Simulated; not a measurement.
## GaN monolayer: modes against uniaxial strain along the armchair direction, normal to a, with the width clamped

Wanted: the shifts of the zone-centre modes of GaN monolayer with strain.

Main program and level: unnamed code; DFT PBE, scalar-relativistic, plane waves, PAW; PAW set soft_1.

This is a report of a sequence of runs, with most program output left out.

### 1. The structure

The cell holds 2 atoms: 1 Ga and 1 N. Its edges and angles: a = 3.250 Å, b = 3.250 Å, c = 23.800 Å, α = 90.0°, β = 90.0°, γ = 120.0°. Vacuum lies along c. The height across the vacuum is the one that the program set for its solve, not the one typed.

### 2. Bringing the structure to rest

The cell and atoms are relaxed, since residual forces and stress would shift the frequencies. The program lengthens the typed cell of 20.0 Å along the normal to 23.8 Å, as its cut-off of the electrostatics needs, and moves no atom.

The input, input.yaml:

```yaml
crystal:
  lattice:
    - [3.25, 0.0, 0.0]
    - [-1.625, 2.81458, 0.0]
    - [0.0, 0.0, 20.0]
  atoms:
    - { symbol: Ga, position: [0.333333, 0.666667, 0.5] }
    - { symbol: "N", position: [0.666667, 0.333333, 0.5] }
  periodic: [true, true, false]
kpoints:
  mp_grid: { grid: [9, 9, 1] }
hamiltonian:
  xc: pbe
  pseudopotentials: { kind: paw, paw: { folder: soft_1 } }
scf:
  occupations: { method: gaussian, width: 0.02 }
output:
  forces: true
  stress: true
  eigenvalues: true
  write_density: true
  write_potential: true
  elf: true
  volumetric_format: npy
relax:
  adjacent_minimum: "off"
  f_tol: 0.005
  max_steps: 80
  cell: { stress_2d_tol: 0.02 }
```

The run is started by

```bash
$ dft run input.yaml --threads 4 --pin off --max-ram 16384MiB --backend cpu --events-out ev --progress --plain --runs-dir out
```

Elapsed: 3 s, on 4 threads of AMD EPYC 9R45, shared host; peak memory 0.53 GiB; 9.8 s of CPU time.

The steps of the relaxation:

| step | energy less that of the first step (eV) | largest force component (eV/Å) | volume (Å³) |
| --- | --- | --- | --- |
| 1 | 0.0000 | 0.0000 | 217.71 |
| 2 | -0.0113 | 0.0000 | 215.18 |
| 3 | -0.0154 | 0.0000 | 212.55 |
| 4 | -0.0154 | 0.0000 | 212.70 |
| 5* | -0.0146 | 0.0000 | 212.70 |

Relaxation steps marked * repeat the geometry before them on a plane-wave basis chosen anew for their cell, so energy and pressure can jump there.

The run keeps the 12 symmetry operations that it works with, so distortions that break them were not tested.

| cell as run | before | after | change |
| --- | --- | --- | --- |
| a (Å) | 3.250 | 3.212 | -1.2 % |
| b (Å) | 3.250 | 3.212 | -1.2 % |

Final coordinates:

```xyz
2
Lattice="3.2124 0.0000 0.0000 -1.6062 2.7820 0.0000 0.0000 0.0000 23.8000" Properties=species:S:1:pos:R:3
Ga    0.0000    1.8547   10.0000
N     1.6062    0.9273   10.0000
```

This step gave:

```yaml
gap_on_the_k_mesh: 2.154 eV
area_per_atom: 4.468 Å²
```

Valence density in the ab plane at fractional z = 0.420, with atoms of Ga and N within 0.2 Å of it. It is the smooth field of the valence electrons, not physical close to the nuclei.

Ten steps, logarithmic in the rise over the least value, from '_' (0 e/Å³) to '@' (45 e/Å³):
```
__________....::::::....__________
________..::::----::::..__________
______..::--++**++--::..__________
____..::==**%%%%**==::..__________
....::--**@@@@@@**--::......____..
....::++%%@@@@%%++::..............
..::--**%%@@%%**--::..::::::::::::
::::--++****++--::::::::------::::
::::::--==--::::::::--========--::
....::::::::....::--==========--::
..............::::============::::
..________....::--==========--::..
__________....::--========--::....
____________..::--======--::..____
____________..::::----::::..______
__________....::::::::::....______
__________......::::......________
```
Columns run along a (3.2 Å), rows up along b (3.2 Å). Atoms in or near the plane, at fractional coordinates: Ga at (0.33, 0.67), N at (0.67, 0.33).

Electrostatic potential energy in the ab plane at fractional z = 0.420, with atoms of Ga and N within 0.2 Å of it. With pseudopotentials it is smooth inside the atoms' cores, unlike the true potential.

Values in eV, 14 rows by 14 columns, each cell a mean:
```
 -2  -3  -5  -9 -13 -13 -10 -11 -14 -13  -8  -5  -3  -2
 -3  -5 -10 -13  -7   5   8   2  -9 -15  -9  -5  -3  -2
 -5  -9 -13  -3  16  30  28  13  -5 -14  -8  -4  -3  -3
 -7 -13  -6  16  35  40  35  15  -7 -13  -7  -4  -3  -4
-11 -11   6  32  40  40  30   5 -12 -11  -6  -5  -5  -6
-14  -8  12  32  37  31  10  -9 -14 -12 -17 -19 -15 -10
-15  -9   6  18  18   5  -8 -14 -18 -30 -38 -37 -28 -16
-14 -13  -6  -2  -5 -11 -14 -19 -34 -50 -53 -48 -33 -17
-12 -14 -14 -14 -13 -12 -14 -30 -50 -56 -57 -49 -29 -12
 -7  -9 -10  -9  -7  -7 -19 -40 -55 -56 -53 -38 -17  -7
 -4  -5  -5  -4  -4  -7 -22 -40 -51 -51 -38 -20  -7  -4
 -3  -3  -3  -3  -3  -7 -18 -31 -36 -31 -18  -7  -3  -3
 -2  -2  -2  -3  -4  -7 -12 -18 -19 -13  -7  -4  -3  -2
 -2  -2  -3  -4  -6 -11 -14 -15 -14 -10  -6  -4  -3  -2
```
Columns run along a (3.2 Å; values clipped at the 3rd and 97th percentile), rows up along b (3.2 Å). Atoms in or near the plane, at fractional coordinates: Ga at (0.33, 0.67), N at (0.67, 0.33).

ELF in the ab plane at fractional z = 0.420, with atoms of Ga and N within 0.2 Å of it. It is the smooth field of the valence electrons, not physical close to the nuclei.

Ten even steps from '0' (0.00) to '9' (0.83):
```
00122333333322100
01122211122221100
12222100012221111
32221000012223333
43210010012345655
43100120013477877
53100000135899998
53100001369998999
63211113699866899
53222235998424899
53222348984004898
42222479962026997
32113579864468985
11113689988899853
00013579999998531
00013578999875310
00013445565543100
```
Columns run along a (3.2 Å), rows up along b (3.2 Å). Atoms in or near the plane, at fractional coordinates: Ga at (0.33, 0.67), N at (0.67, 0.33).

### 3. Tight relaxation

Phonons need small forces and stress, so the relaxation is finished with tight tolerances on 9×9×1 k points.

The input, input.yaml:

```yaml
crystal:
  lattice:
    - [3.2123894778, 0.0, 0.0]
    - [-1.6061947389, 2.7820108947, 0.0]
    - [0.0, 0.0, 23.8]
  atoms:
    - { symbol: Ga, position: [0.3333333333, 0.6666666667, 0.4201680672] }
    - { symbol: "N", position: [0.6666666667, 0.3333333333, 0.4201680672] }
  periodic: [true, true, false]
kpoints:
  mp_grid: { grid: [9, 9, 1] }
hamiltonian:
  xc: pbe
  pseudopotentials: { kind: paw, paw: { folder: soft_1 } }
scf:
  occupations: { method: fixed }
output:
  forces: true
  stress: true
  eigenvalues: true
relax:
  adjacent_minimum: "off"
  f_tol: 0.001
  max_steps: 60
  cell: { stress_2d_tol: 0.002 }
```

Elapsed: 2.5 s, on 4 threads; peak memory 0.53 GiB.

Little changed from the start: no atom moved by 0.005 Å and no cell edge by 0.1 %.

Numbers from this step:

| Property | Result |
| --- | --- |
| gap on the k-mesh | 2.156 eV |

The forces vanish by symmetry, within the tolerances set.

### 4. Modes at rest

The force constants come from the linear response of the density to a displacement.

The modes at rest are the reference of the series.

input.yaml, the sections that differ from step 3:

```yaml
crystal:
  lattice:
    - [3.2121250345, 0.0, 0.0]
    - [-1.6060625173, 2.78178188, 0.0]
    - [0.0, 0.0, 23.8]
  atoms:
    - { symbol: Ga, position: [0.3333333333, 0.6666666667, 0.4201680672] }
    - { symbol: "N", position: [0.6666666667, 0.3333333333, 0.4201680672] }
  periodic: [true, true, false]
output:
  eigenvalues: true
phonons:
  method: dfpt
# kpoints, hamiltonian, scf: as in step 3
# relax: removed
```

It took 5.6 s on 4 threads; peak memory 0.73 GiB; 19 s of CPU time.

This step gave:

```
sum-rule residual before enforcement                    : 4.87e-4 eV/Å²
point group                                             : -6m2
highest optical mode at the zone centre (no LO-TO term) : 701.7 cm⁻¹
lowest optical zone-centre mode                         : 284.1 cm⁻¹
```

Without the LO-TO term. Patterns of degenerate modes are one choice out of their space. The modes at Γ (shares of kinetic energy by element, %):

| mode | frequency (cm⁻¹) | symmetry | Ga % | N % |
| --- | --- | --- | --- | --- |
| 1 | 0.0 | acoustic | 83 | 17 |
| 2 | 0.0 | acoustic | 83 | 17 |
| 3 | 0.0 | acoustic | 83 | 17 |
| 4 | 284.1 | A2'' | 17 | 83 |
| 5 | 701.7 | E' | 17 | 83 |
| 6 | 701.7 | E' | 17 | 83 |

Displacements in mode 4 (284.1 cm⁻¹), the largest set to 1:
```
Ga1  0.00  0.00 -0.20
N2   0.00  0.00  1.00
```

Displacements in mode 6 (701.7 cm⁻¹), the largest set to 1:
```
Ga1  0.00 -0.20  0.00
N2   0.00  1.00  0.00
```

Before it was imposed, the acoustic sum rule was missed by 4.9e-4 eV/Å². Small misses are needed for a sound result but don't prove that mesh and cutoff are converged. The lowest optical mode is real, 284 cm⁻¹.

### 5. Relaxation of a member: uniaxial strain of +5 % along the armchair direction, normal to a, with the width clamped

The cell takes a uniaxial strain of +5 % along the armchair direction, normal to a, with the width clamped. The cell is held, and the atoms relax in it.

input.yaml, the sections that differ from step 4:

```yaml
crystal:
  lattice:
    - [3.2121250345, 0.0, 0.0]
    - [-1.6060625173, 2.920870974, 0.0]
    - [0.0, 0.0, 23.8]
  atoms:
    - { symbol: Ga, position: [0.3355817178, 0.6711634356, 0.4201680672] }
    - { symbol: "N", position: [0.6644182822, 0.3288365644, 0.4201680672] }
  periodic: [true, true, false]
output:
  forces: true
  stress: true
  eigenvalues: true
relax:
  adjacent_minimum: "off"
  f_tol: 0.001
  max_steps: 60
# kpoints, hamiltonian, scf: as in step 4
# phonons: removed
```

It took 3.2 s on 4 threads; peak memory 0.56 GiB; 11 s of CPU time.

Hardly anything moved in the relaxation; the energy changed by under 0.2 meV an atom.

Numbers from this step:

```
gap on the k-mesh : 1.654 eV
area per atom     : 4.691 Å²
```

The largest force component left is 0.093 meV/Å.

### 6. Modes of this member: uniaxial strain of +5 % along the armchair direction, normal to a, with the width clamped

The zone-centre modes follow for uniaxial strain of +5 % along the armchair direction, normal to a, with the width clamped.

input.yaml, the sections that differ from step 5:

```yaml
crystal:
  lattice:
    - [3.2121250345, 0.0, 0.0]
    - [-1.6060625173, 2.920870974, 0.0]
    - [0.0, 0.0, 23.8]
  atoms:
    - { symbol: Ga, position: [0.3359780278, 0.6719560556, 0.4201680672] }
    - { symbol: "N", position: [0.6640219722, 0.3280439444, 0.4201680672] }
  periodic: [true, true, false]
output:
  eigenvalues: true
phonons:
  method: dfpt
# kpoints, hamiltonian, scf: as in step 5
# relax: removed
```

Wall time 6.4 s (4 threads); peak memory 0.76 GiB.

Numbers from this step:

* sum-rule residual before enforcement: 7.20e-4 eV/Å²
* point group: mm2
* highest optical mode at the zone centre (no LO-TO term): 624.2 cm⁻¹
* lowest optical zone-centre mode: 294.2 cm⁻¹

Without the LO-TO term. Patterns of degenerate modes are one choice out of their space. The modes at Γ (shares of kinetic energy by element, %):

| mode | frequency (cm⁻¹) | symmetry | Ga % | N % |
| --- | --- | --- | --- | --- |
| 1 | 0.0 | acoustic | 83 | 17 |
| 2 | 0.0 | acoustic | 83 | 17 |
| 3 | 0.0 | acoustic | 83 | 17 |
| 4 | 294.2 | B1 | 17 | 83 |
| 5 | 611.7 | A1 | 17 | 83 |
| 6 | 624.2 | B2 | 17 | 83 |

Displacements in mode 4 (294.2 cm⁻¹), the largest set to 1:
```
Ga1  0.00  0.00 -0.20
N2   0.00  0.00  1.00
```

Displacements in mode 5 (611.7 cm⁻¹), the largest set to 1:
```
Ga1  0.00 -0.20  0.00
N2   0.00  1.00  0.00
```

The lowest optical mode is real, 294 cm⁻¹, and the highest lies at 624.2 cm⁻¹.

For the highest optical mode at the zone centre (no LO-TO term), step 4 gave 702 cm⁻¹; this run, with strain 5 %, gives 624 cm⁻¹ (-11 %).

### 7. A member of the series: uniaxial strain of -3 % along the armchair direction, normal to a, with the width clamped

The cell takes a uniaxial strain of -3 % along the armchair direction, normal to a, with the width clamped. The cell is held, and the atoms relax in it.

input.yaml, the sections that differ from step 6:

```yaml
crystal:
  lattice:
    - [3.2121250345, 0.0, 0.0]
    - [-1.6060625173, 2.6983284236, 0.0]
    - [0.0, 0.0, 23.8]
  atoms:
    - { symbol: Ga, position: [0.3318480681, 0.6636961362, 0.4201680672] }
    - { symbol: "N", position: [0.6681519319, 0.3363038638, 0.4201680672] }
  periodic: [true, true, false]
output:
  forces: true
  stress: true
  eigenvalues: true
relax:
  adjacent_minimum: "off"
  f_tol: 0.001
  max_steps: 60
# kpoints, hamiltonian, scf: as in step 6
# phonons: removed
```

Elapsed: 3.7 s, on 4 threads; peak memory 0.55 GiB; 13 s of CPU time.

The steps of the relaxation:

| step | energy less that of the first step (eV) | largest force component (eV/Å) |
| --- | --- | --- |
| 1 | 0.0000 | 0.2200 |
| 2 | -0.0006 | 0.1413 |
| 3 | -0.0010 | 0.0010 |
| 4 | -0.0010 | 0.0015 |
| 5 | -0.0010 | 0.0000 |

Forces are held to the 4 operations that the run works with; a distortion that breaks them can't arise in this run.

This step gave:

- gap on the k-mesh: 2.403 eV
- area per atom: 4.334 Å²

The largest force component left is 0.052 meV/Å.

### 8. Modes of this member: uniaxial strain of -3 % along the armchair direction, normal to a, with the width clamped

The zone-centre modes follow for uniaxial strain of -3 % along the armchair direction, normal to a, with the width clamped.

input.yaml, the sections that differ from step 7:

```yaml
crystal:
  lattice:
    - [3.2121250345, 0.0, 0.0]
    - [-1.6060625173, 2.6983284236, 0.0]
    - [0.0, 0.0, 23.8]
  atoms:
    - { symbol: Ga, position: [0.3310154582, 0.6620309163, 0.4201680672] }
    - { symbol: "N", position: [0.6689845418, 0.3379690837, 0.4201680672] }
  periodic: [true, true, false]
output:
  eigenvalues: true
phonons:
  method: dfpt
# kpoints, hamiltonian, scf: as in step 7
# relax: removed
```

The job ended after 6.1 s (4 threads; peak memory 0.74 GiB).

This step gave:

```
sum-rule residual before enforcement                    : 1.44e-4 eV/Å²
highest optical mode at the zone centre (no LO-TO term) : 759.4 cm⁻¹
lowest optical zone-centre mode                         : 270.5 cm⁻¹
```

Without the LO-TO term. Patterns of degenerate modes are one choice out of their space. Modes at Γ, with each element's share of the kinetic energy:

| mode | frequency (cm⁻¹) | symmetry | Ga % | N % |
| --- | --- | --- | --- | --- |
| 1 | 0.0 | acoustic | 83 | 17 |
| 2 | 0.0 | acoustic | 83 | 17 |
| 3 | 0.0 | acoustic | 83 | 17 |
| 4 | 270.5 | B1 | 17 | 83 |
| 5 | 748.3 | A1 | 17 | 83 |
| 6 | 759.4 | B2 | 17 | 83 |

The lowest optical mode is real, 270 cm⁻¹, and the highest lies at 759.4 cm⁻¹.

For the highest optical mode at the zone centre (no LO-TO term), step 4 gave 702 cm⁻¹; this run, with strain -3 %, gives 759 cm⁻¹ (+8 %).

### 9. All members side by side

The members are set side by side, also those not shown above.

Energies are extrapolated to zero smearing, and E0 is that at rest; the cell is clamped and the atoms are relaxed. State of the crystal along the series:

| strain (%) | E - E0 (meV/atom) | gap on mesh (eV) |
| --- | --- | --- |
| -3 | 17.63 | 2.403 |
| -2 | 7.757 | 2.325 |
| -1 | 1.919 | 2.243 |
| 0 | 0 | 2.155 |
| 1 | 1.884 | 2.064 |
| 2 | 7.405 | 1.968 |
| 3 | 16.41 | 1.867 |
| 4 | 28.79 | 1.762 |
| 5 | 44.36 | 1.654 |

Optical modes are counted from below at rest and tracked from member to member by their patterns, and modes that stay within 0.3 cm⁻¹ of each other stand once; labels, where given, are those at rest, then, where named, those of the strained cell; the cell is clamped and the atoms are relaxed. Optical modes along the series:

| strain (%) | optical mode 1 A2'' (cm⁻¹) | optical mode 2 E' single part (cm⁻¹) | optical mode 3 E' to A1 single part (cm⁻¹) |
| --- | --- | --- | --- |
| -3 | 270.5 | 759.4 | 748.3 |
| -2 | 275.7 | 739.2 | 733.5 |
| -1 | 280.2 | 719.9 | 718 |
| 0 | 284.1 | 701.7 | 701.7 |
| 1 | 287.3 | 684.3 | 684.8 |
| 2 | 289.9 | 667.8 | 667.3 |
| 3 | 291.9 | 652.3 | 649.3 |
| 4 | 293.3 | 637.7 | 630.8 |
| 5 | 294.2 | 624.2 | 611.7 |

Value and slope at zero strain of a cubic (a lower polynomial where under five rows exist) through the rows within 2 % of rest. Slopes at rest:

| mode | frequency (cm⁻¹) | shift per percent of strain (cm⁻¹) |
| --- | --- | --- |
| optical mode 1 A2'' | 284.1 | 3.53 |
| optical mode 2 E' single part | 701.7 | -17.82 |
| optical mode 3 E' to A1 single part | 701.7 | -16.62 |

### 10. Summary of results

```json
{"members": "9", "highest optical mode at the zone centre (no LO-TO term), at rest": "701.7 cm⁻¹", "optical mode 1 A2'', shift per percent": "3.53 cm⁻¹", "optical mode 2 E' single part, shift per percent": "-17.82 cm⁻¹", "optical mode 3 E' to A1 single part, shift per percent": "-16.62 cm⁻¹"}
```

In words: The strain lowers the symmetry: the level at 701.7 cm⁻¹ splits, into 624.2 and 611.7 cm⁻¹ at +5 %. The fastest shift in the table of slopes is -17.8 cm⁻¹ for each percent (optical mode 2 E' single part). The width is clamped, so the contraction across the strain that a free sheet shows is left out. These are harmonic frequencies at zero temperature: anharmonic shifts, linewidths and thermal expansion are left out. The starting cell was built on a prototype and not taken from a measurement. Only the zone centre was solved, so an instability at another wavevector cannot show here. In a sheet the LO-TO splitting vanishes at the zone centre, so no such term is missing here.

[Logs are printed without paths, hosts, clocks, repeated set-up lines and the standing remarks that a program may print on its own settings, such as how far it seeks lower states.]

[Hosts, paths, dates, database ids (printed as entryN), source tags and the programs' standing remarks are cut or masked in the printed files.]
